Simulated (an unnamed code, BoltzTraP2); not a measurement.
# Band extrema and thermoelectric coefficients of K3SeI (invented, antiperovskite type)

Aim: where do the bands of K3SeI (invented, antiperovskite type) have their extrema, how heavy are electrons and holes, and what Seebeck coefficient follows?

Program: the unnamed code. Level of theory: DFT PBE, scalar-relativistic, plane waves, PAW. Results are calculated unless marked as measured.

**1. The structure**

The structure is cubic, space group Pm-3m (No. 221). The conventional cell has a = 6.720 Å, b = 6.720 Å, c = 6.720 Å, α = 90.00°, β = 90.00°, γ = 90.00°. I has 12 K at 4.75 Å nearest. Nearest to Se lie 6 K at 3.36 Å. Nearest to K lie 2 Se at 3.36 Å. Farther neighbours and most contacts between anions are not listed.

**2. A first look on a coarse mesh**

A cheap first run: it tells metal from semiconductor and sets the mesh and the occupations of what follows.

The input, input.yaml:

```yaml
crystal:
  lattice:
    - [6.72, 0.0, 0.0]
    - [0.0, 6.72, 0.0]
    - [0.0, 0.0, 6.72]
  atoms:
    - { symbol: I, position: [0.0, 0.0, 0.0] }
    - { symbol: Se, position: [0.5, 0.5, 0.5] }
    - { symbol: K, position: [0.5, 0.5, 0.0] }
    - { symbol: K, position: [0.5, 0.0, 0.5] }
    - { symbol: K, position: [0.0, 0.5, 0.5] }
kpoints:
  mp_grid: { grid: [4, 4, 4] }
hamiltonian:
  xc: pbe
scf:
  occupations: { method: gaussian, width: 0.1 }
output:
  forces: true
  stress: true
  eigenvalues: true
```

Launch:

```bash
> dft run input.yaml --threads 4 --pin off --max-ram 9216MiB --backend cpu --events-out ev --progress --plain --runs-dir out
```

Numbers of over 12 decimals in the logs are rounded to 6 here.

Output:

```text
Engine: dft, aarch64-unknown-linux-gnu
Pseudopotentials: kind: paw
Pseudopotential: I, paw, valence charge 17, recommended cutoff 420 eV (normal), I.paw
Pseudopotential: Se, paw, valence charge 16, recommended cutoff 420 eV (normal), Se.paw
Pseudopotential: K, paw, valence charge 9, recommended cutoff 420 eV (normal), K.paw
Functional definition: PBE
  parameter kappa = 0.804
  parameter beta = 0.066725
  exchange = pbe_x(kappa = kappa, mu = beta*pi^2/3)
  correlation = pbe_c(beta = beta)
Crystal: 5 atoms, lattice volume = 303.464 Å³
Basis set: ecut = 420 eV, 6031 PW (Γ), exchange–correlation on 90×90×90 points (8 copies of the dense FFT grid, shifted against one another)
Bands: 36, of which v1, the nominal top of the filled ones, is band 30 counted from 1 (29 counted from 0)
Symmetry: 48 space group operations
Space group: Pm-3m (ITA 221), of the structure as read, at distance tolerance 6.7e-5 Å
k-points: 10 of 64
Non-local potential: I, projectors of the file, l = 0: 2, l = 1: 2, l = 2: 2, l = 3: 2
Non-local potential: Se, projectors of the file, l = 0: 2, l = 1: 2, l = 2: 3, l = 3: 1
Non-local potential: K, projectors of the file, l = 0: 3, l = 1: 2, l = 2: 2
PAW form: soft (Blöchl's): semilocal exchange-correlation on the pseudo side does not see the compensation charge
PAW one-centre angular grid: I, 590 points (default); XC on 64 Gauss nodes
PAW one-centre angular grid: Se, 590 points (default); XC on 64 Gauss nodes
PAW one-centre angular grid: K, 110 points (default); XC on 64 Gauss nodes
Initial density: superposition of atomic densities (neutral atoms: chi_scale 0, normalization atom), corrected by the library's trained network
Initial wavefunctions: pseudopotential atomic-orbital guess
Functional: x = pbe(κ = 0.804, μ = 0.219515), c = pbe(β = 0.066725)
SCF iter   1: F=—  HF=-17600.834582 eV  |F-HF|=—  |Δ(HF+E_count)|=         —  Δρ=9.73e-4  dr2=1.03e-2  ethr=1.77e-3  ⟨swp⟩=8.1  Hψ=1720  notcnv=0
preconditioner: auto → Resta (q_TF=auto, 2.082 Å⁻¹)  ε∞=1.9  [insulator: Δε(μ)=1.691 eV  Ē_g=12.870 eV  σ=0.100 eV  W_gap=1.00  n_scr=32 (ndim 8)  ℏωp=12.4 eV  f_vac=0.363  D(μ)=0.00/eV (n_scr^D=0)  ε∞_Penn≈1.9]
SCF iter   2: F=—  HF=-17600.832082 eV  |F-HF|=—  |Δ(HF+E_count)|=   2.50e-3  Δρ=4.59e-4  dr2=1.29e-3  ethr=1.72e-5  ⟨swp⟩=2.0  Hψ=624  notcnv=0  defer=2
SCF iter   3: F=—  HF=-17600.832581 eV  |F-HF|=—  |Δ(HF+E_count)|=   4.99e-4  Δρ=2.38e-4  dr2=3.89e-4  ethr=2.14e-6  ⟨swp⟩=2.0  Hψ=644  notcnv=0  defer=2
automatic band count: iteration 3 solves 35 bands in place of 36: the levels show a gap, and the empty bands left out lie too high to hold charge; the band table lists the bands solved (type scf.n_extra_bands for more)
SCF iter   4: F=—  HF=-17600.833010 eV  |F-HF|=—  |Δ(HF+E_count)|=   4.29e-4  Δρ=5.99e-5  dr2=2.80e-5  ethr=6.49e-7  ⟨swp⟩=2.0  Hψ=424  notcnv=0  defer=2
SCF iter   5: F=—  HF=-17600.833100 eV  |F-HF|=—  |Δ(HF+E_count)|=   9.00e-5  Δρ=1.91e-5  dr2=1.51e-6  ethr=4.67e-8  ⟨swp⟩=2.0  Hψ=644  notcnv=0  defer=2
SCF iter   6: F=-17600.833104 eV  HF=-17600.833103 eV  |F-HF|=2.32e-8  |Δ(HF+E_count)|=   3.23e-6  Δρ=2.92e-6  dr2=2.96e-8  ethr=1.67e-10  ⟨swp⟩=9.7  Hψ=1875  notcnv=0
SCF 1 converged in 6 iterations: F = -17600.833104 eV  dr2 = 2.96e-8
  greatest PAW one-centre occupation: 1.000 electrons in one spin orbital (limit 2), on the Se atom at site 1 (counted from 0), in its partial waves of l = 2
SCF converged after 6 iterations
Free energy (F): -17600.833104 eV
Harris-Foulkes:  -17600.833103 eV  (|F-HF|=2.32e-8)
Internal energy: -17600.833104 eV  (E = F + TS)
E sigma→0 (E₀):  -17600.833104 eV
Fermi energy:    1.693701 eV
--- Per-component energies (eV) ---
  E_band       = -1312.052099
  E_kinetic    = 1064.902364
  E_local      = -8235.051676  (includes V_loc(G=0)·N_el)
  E_nonlocal   = -648.626962
  E_hartree    = 3755.515870
  E_xc         = -636.112440
  E_vxc        = -719.099025  (∫ρ·V_xc dr)
  E_paw        = -9073.565336  (= ΣΔE_a)
  E_vpaw       = -285.214004  (= ΣTr[D̂ρ^β])
  E_aug_tail   = -0.000606  (compensation charges beyond the density's cutoff)
  E_ewald      = -3827.894317
  E_smearing   = -0.000000  (= −TS)
  E_closure    = -0.000000  (closes the sum)
  Σ components = -17600.833104   (vs F -17600.833104, Δ=0.00e0)
--- Forces (eV/Å), atoms counted from 1 ---
  atom   1  I      0.00000000    -0.00000000     0.00000000
  atom   2  Se     0.00000000     0.00000000    -0.00000000
  atom   3  K      0.00000000    -0.00000000     0.00000000
  atom   4  K     -0.00000000    -0.00000000     0.00000000
  atom   5  K      0.00000000    -0.00000000    -0.00000000
  max |Σ_I F_I| component: 1.05e-28 eV/Å
--- Stress (GPa, compression-positive) ---
       -1.468417       0.000000       0.000000
        0.000000      -1.468417       0.000000
        0.000000       0.000000      -1.468417
  P = ⅓ Tr σ = -1.4684 GPa (-14.684 kbar)
--- Band table (eV; the first three rows and the last of 10) ---
  k-point 0: bands = [... 26 lower, -0.3375, 0.8999, 0.8999, 0.8999, 2.4803, 4.4691, 4.4691, 5.5284, ... 1 higher]
  k-point 1: bands = [... 26 lower, -0.3312, 0.6417, 0.8736, 0.8736, 2.9309, 4.5337, 4.7040, 5.6517, ... 1 higher]
  k-point 2: bands = [... 26 lower, -0.3248, 0.4324, 0.8475, 0.8475, 3.8018, 3.8980, 5.1308, 5.8209, ... 1 higher]
  k-point 9: bands = [... 26 lower, -0.4121, 0.4168, 0.4168, 0.4168, 4.9521, 4.9521, 4.9521, 5.3500, ... 1 higher]
```

Wall time 1.4 s (4 threads of Arm Neoverse V2, shared host); peak memory 0.64 GiB; 5.1 s of CPU time.

Reading the cycles: dr2 is the Hartree energy of the density residual (eV), the measure of convergence; HF is the Harris–Foulkes estimate of the energy, which meets the free energy F at convergence.

This step gave:

```yaml
free_energy: -17600.8331 eV
pressure: -1.468 GPa
energy_per_atom: -3520.1666 eV
volume_per_atom: 60.69 Å³
vbm_k: 0, 0, 0
cbm_k: 0, 0, 0
gap_on_the_ground_state_mesh: 1.580 eV
direct_gap_on_the_ground_state_mesh: 1.580 eV
```

The cell starts stretched (-1.5 GPa), and the mesh shows a gap of 1.58 eV.

**3. Relaxing the structure, k-mesh 4×4×4**

Gaps and masses hang on the geometry, which is therefore relaxed at this level first.

input.yaml: that of step 2 with these lines changed.

```diff
@@ -16,3 +16,3 @@
 scf:
-  occupations: { method: gaussian, width: 0.1 }
+  occupations: { method: gaussian, width: 0.02 }
 output:
@@ -21 +21,6 @@
   eigenvalues: true
+relax:
+  adjacent_minimum: "off"
+  f_tol: 0.005
+  max_steps: 80
+  cell: { stress_tol: 0.05 }
```

Output:

```text
[...]
Crystal: 5 atoms, lattice volume = 303.464 Å³
Basis set: ecut = 420 eV, 6031 PW (Γ), exchange–correlation on 90×90×90 points (8 copies of the dense FFT grid, shifted against one another)
Bands: 36, of which v1, the nominal top of the filled ones, is band 30 counted from 1 (29 counted from 0)
Symmetry: 48 space group operations
[...]
k-points: 10 of 64
[...]
SCF iter   1: F=—  HF=-17600.834581 eV  |F-HF|=—  |Δ(HF+E_count)|=         —  Δρ=9.75e-4  dr2=1.04e-2  ethr=1.77e-3  ⟨swp⟩=9.1  Hψ=1834  notcnv=0  defer=1
[...]
SCF iter   6: F=-17600.833104 eV  HF=-17600.833103 eV  |F-HF|=2.32e-8  |Δ(HF+E_count)|=   3.24e-6  Δρ=2.94e-6  dr2=2.99e-8  ethr=1.67e-10  ⟨swp⟩=11.1  Hψ=1850  notcnv=0
SCF 1 converged in 6 iterations: F = -17600.833104 eV  dr2 = 2.99e-8
[...]
relax step   1: F+E_penalty+E_count = -17600.83310351 eV  Δ(F+E_penalty+E_count) = +0.000e0 eV  max|allowed force component| = 2.877e-29 eV/Å  Δτ_max = 0.0000 Å  P = -1.468 GPa  Ω = 303.464 Å³  (6 SCF iters, dr2 threshold 1.00e-7 eV, accepted)
Crystal: 5 atoms, lattice volume = 290.049 Å³
Basis set: ecut = 420 eV, 5695 PW (Γ), exchange–correlation on 90×90×90 points (8 copies of the dense FFT grid, shifted against one another)
[...]
iter 1 solved again at ethr=3.61e-5 eV; its pass at ethr=3.10e-3 eV (dr2=2.17e-2 eV) is discarded
[...]
SCF iter   6: F=-17600.949447 eV  HF=-17600.949447 eV  |F-HF|=1.67e-7  |Δ(HF+E_count)|=   2.06e-6  Δρ=3.73e-6  dr2=7.97e-8  ethr=8.33e-10  ⟨swp⟩=8.3  Hψ=1724  notcnv=0
SCF 2 converged in 6 iterations: F = -17600.949447 eV  dr2 = 7.97e-8
relax step   2: F+E_penalty+E_count = -17600.94944696 eV  Δ(F+E_penalty+E_count) = -1.163e-1 eV  max|allowed force component| = 3.457e-29 eV/Å  Δτ_max = 0.0000 Å  P = -1.295 GPa  Ω = 290.049 Å³  energy of the carried Pulay correction = +2.587e-4 eV  (6 SCF iters, dr2 threshold 5.00e-7 eV, accepted)
Crystal: 5 atoms, lattice volume = 249.554 Å³
Basis set: ecut = 420 eV, 4945 PW (Γ), exchange–correlation on 90×90×90 points (8 copies of the dense FFT grid, shifted against one another)
[...]
SCF iter   7: F=-17601.169575 eV  HF=-17601.169575 eV  |F-HF|=6.06e-7  |Δ(HF+E_count)|=   9.70e-6  Δρ=6.69e-6  dr2=1.91e-7  ethr=8.33e-10  ⟨swp⟩=11.7  Hψ=1823  notcnv=0
SCF 3 converged in 7 iterations: F = -17601.169575 eV  dr2 = 1.91e-7
relax step   3: F+E_penalty+E_count = -17601.16957519 eV  Δ(F+E_penalty+E_count) = -2.201e-1 eV  max|allowed force component| = 3.140e-29 eV/Å  Δτ_max = 0.0000 Å  P = -0.289 GPa  Ω = 249.554 Å³  energy of the carried Pulay correction = +1.116e-3 eV  (7 SCF iters, dr2 threshold 5.00e-7 eV, accepted)
[...]
relax step   4: F+E_penalty+E_count = -17601.17541040 eV  Δ(F+E_penalty+E_count) = -5.835e-3 eV  max|allowed force component| = 6.390e-30 eV/Å  Δτ_max = 0.0000 Å  P = +0.116 GPa  Ω = 239.963 Å³  energy of the carried Pulay correction = +1.338e-3 eV  (7 SCF iters, dr2 threshold 2.08e-7 eV, accepted)
[...]
relax step   5: F+E_penalty+E_count = -17601.17625342 eV  Δ(F+E_penalty+E_count) = -8.430e-4 eV  max|allowed force component| = 9.374e-30 eV/Å  Δτ_max = 0.0000 Å  P = -0.006 GPa  Ω = 242.632 Å³  energy of the carried Pulay correction = +1.275e-3 eV  (6 SCF iters, dr2 threshold 3.35e-8 eV, accepted)
[...]
SCF iter   6: F=-17601.175123 eV  HF=-17601.175123 eV  |F-HF|=8.00e-11  |Δ(HF+E_count)|=  3.24e-10  Δρ=7.21e-8  dr2=2.26e-11  ethr=1.00e-12  ⟨swp⟩=4.7  Hψ=1359  notcnv=0
SCF 6 converged in 6 iterations: F = -17601.175123 eV  dr2 = 2.26e-11
relax step   6: F+E_penalty+E_count = -17601.17512314 eV  Δ(F+E_penalty+E_count) = +1.130e-3 eV  max|allowed force component| = 2.544e-29 eV/Å  Δτ_max = 0.0000 Å  P = -0.008 GPa  Ω = 242.632 Å³  stress off target by 7.92e-3 GPa  SCF on the basis re-selected at this cell (its energy is not comparable with the rows above)  (6 SCF iters)
basis re-selected at this cell: Δ(F+E_penalty+E_count) = +1.130e-3 eV, ΔP = -0.002 GPa vs the last step (what re-selecting the basis moved, of the pressure what is left beyond the Pulay correction that the steps carried, after the strain that the cell walked since its last selection, with what the two solves' SCF thresholds leave and, on support functions, any second-order correction that the steps lacked; it is no m [...]
SCF converged after 6 iterations
Free energy (F): -17601.175123 eV
[...]
Internal energy: -17601.175123 eV  (E = F + TS)
E sigma→0 (E₀):  -17601.175123 eV
Fermi energy:    2.990603 eV
[...]
--- Stress (GPa, compression-positive) ---
       -0.007924      -0.000000       0.000000
       -0.000000      -0.007924       0.000000
        0.000000       0.000000      -0.007924
  P = ⅓ Tr σ = -0.0079 GPa (-0.079 kbar)
--- Band table (eV; the first three rows and the last of 10) ---
  k-point 0: bands = [... 26 lower, 0.5648, 2.1386, 2.1386, 2.1386, 3.8423, 5.7105, 5.7105, 6.7137, ... 2 higher]
  k-point 1: bands = [... 26 lower, 0.5699, 1.7513, 2.0895, 2.0895, 4.3940, 5.9650, 5.9689, 6.8820, ... 2 higher]
  k-point 2: bands = [... 26 lower, 0.5752, 1.4396, 2.0418, 2.0418, 5.2326, 5.7128, 6.3741, 7.1650, ... 2 higher]
  k-point 9: bands = [... 26 lower, 0.4491, 1.3766, 1.3766, 1.3766, 6.4536, 6.4536, 6.4536, 6.8105, ... 2 higher]
--- Relaxed structure (5 steps of the walk, 5 accepted, 1 SCFs on fresh bases) ---
  F+E_penalty+E_count = -17601.17512314 eV   max|allowed force component| = 2.544e-29 eV/Å   (the final SCF, on the basis selected at the relaxed cell)
  cell:  # Å, volume = 242.6319 Å³
    - [6.237099, 0, 0]
    - [0, 6.237099, 0]
    - [0, 0, 6.237099]
  atoms:
    - { symbol: I, position: [0, 0, 0] }
    - { symbol: Se, position: [0.5, 0.5, 0.5] }
    - { symbol: K, position: [0.5, 0.5, 0] }
    - { symbol: K, position: [0.5, 0, 0.5] }
    - { symbol: K, position: [0, 0.5, 0.5] }
```

The job ended after 9.5 s (4 threads; peak memory 0.67 GiB; 35 s of CPU time).

The steps of the relaxation:

```csv
step,energy less that of the first step (eV),largest force component (eV/Å),pressure (GPa),volume (Å³)
1,0.0000,0.0000,-1.47,303.46
2,-0.1163,0.0000,-1.29,290.05
3,-0.3365,0.0000,-0.29,249.55
4,-0.3423,0.0000,0.12,239.96
5,-0.3431,0.0000,-0.01,242.63
6*,-0.3420,0.0000,-0.01,242.63
```

Relaxation steps marked * repeat the geometry before them on a plane-wave basis chosen anew for their cell, so energy and pressure can jump there.

The run keeps the 48 symmetry operations that it works with, so distortions that break them were not tested.

```csv
"conventional cell, symmetrised",before,after,change
a (Å),6.720,6.237,-7.2 %
b (Å),6.720,6.237,-7.2 %
c (Å),6.720,6.237,-7.2 %
volume (Å³/atom),60.69,48.53,-20.0 %
```

Final coordinates:

```
I Se K
1.0
     6.23710    0.00000    0.00000
     0.00000    6.23710    0.00000
     0.00000    0.00000    6.23710
I Se K
1 1 3
Direct
  0.00000 0.00000 0.00000
  0.50000 0.50000 0.50000
  0.50000 0.50000 0.00000
  0.50000 0.00000 0.50000
  0.00000 0.50000 0.50000
```

This step gave:

```yaml
free_energy: -17601.1751 eV
pressure: -0.007924 GPa
energy_per_atom: -3520.2350 eV
volume_per_atom: 48.53 Å³
gap_on_the_ground_state_mesh: 1.704 eV
direct_gap_on_the_ground_state_mesh: 1.704 eV
```

The relaxation ends with a pressure of -0.01 GPa.

**4. Relaxation, k-mesh 6×6×6**

This relaxation starts from the cell in which the run before ended, with a plane-wave basis chosen for that cell.

input.yaml: that of step 3 with these lines changed.

```diff
@@ -2,5 +2,5 @@
   lattice:
-    - [6.72, 0.0, 0.0]
-    - [0.0, 6.72, 0.0]
-    - [0.0, 0.0, 6.72]
+    - [6.237098625, 0.0, 0.0]
+    - [0.0, 6.237098625, 0.0]
+    - [0.0, 0.0, 6.237098625]
   atoms:
@@ -12,3 +12,3 @@
 kpoints:
-  mp_grid: { grid: [4, 4, 4] }
+  mp_grid: { grid: [6, 6, 6] }
 hamiltonian:
```

Output:

```text
[...]
Crystal: 5 atoms, lattice volume = 242.632 Å³
Basis set: ecut = 420 eV, 4729 PW (Γ), exchange–correlation on 90×90×90 points (8 copies of the dense FFT grid, shifted against one another)
Bands: 36, of which v1, the nominal top of the filled ones, is band 30 counted from 1 (29 counted from 0)
Symmetry: 48 space group operations
[...]
k-points: 20 of 216
[...]
--- Relaxed structure (1 steps of the walk, 1 accepted, 1 SCFs on fresh bases) ---
[...]
cell:  # Å, volume = 242.6319 Å³
    - [6.237098625, 0.0, 0.0]
    - [0.0, 6.237098625, 0.0]
    - [0.0, 0.0, 6.237098625]
  atoms:
    - { symbol: I, position: [0.0, 0.0, 0.0] }
    - { symbol: Se, position: [0.5, 0.5, 0.5] }
    - { symbol: K, position: [0.5, 0.5, 0.0] }
    - { symbol: K, position: [0.5, 0.0, 0.5] }
    - { symbol: K, position: [0.0, 0.5, 0.5] }
[key lines of the parts left out:]
SCF converged after 5 iterations
Free energy (F): -17601.175642 eV
Fermi energy:    2.990126 eV
P = ⅓ Tr σ = -0.0090 GPa (-0.090 kbar)
```

Run time: 5 s. Hardware: 4 threads; peak memory 0.66 GiB.

Little changed from the start: no atom moved by 0.005 Å and no cell edge by 0.1 %.

This step gave:

* free energy: -17601.1756 eV
* pressure: -0.008981 GPa
* energy per atom: -3520.2351 eV

[end of part 1 of 3]

[Launcher and loader lines and one remark on files are left out of these logs.]

[Logs are printed without paths, hosts, clocks, repeated set-up lines and the standing remarks that a program may print on its own settings, such as how far it seeks lower states.]

[Hosts, paths, dates, database ids (printed as entryN), source tags and the programs' standing remarks are cut or masked in the printed files.]
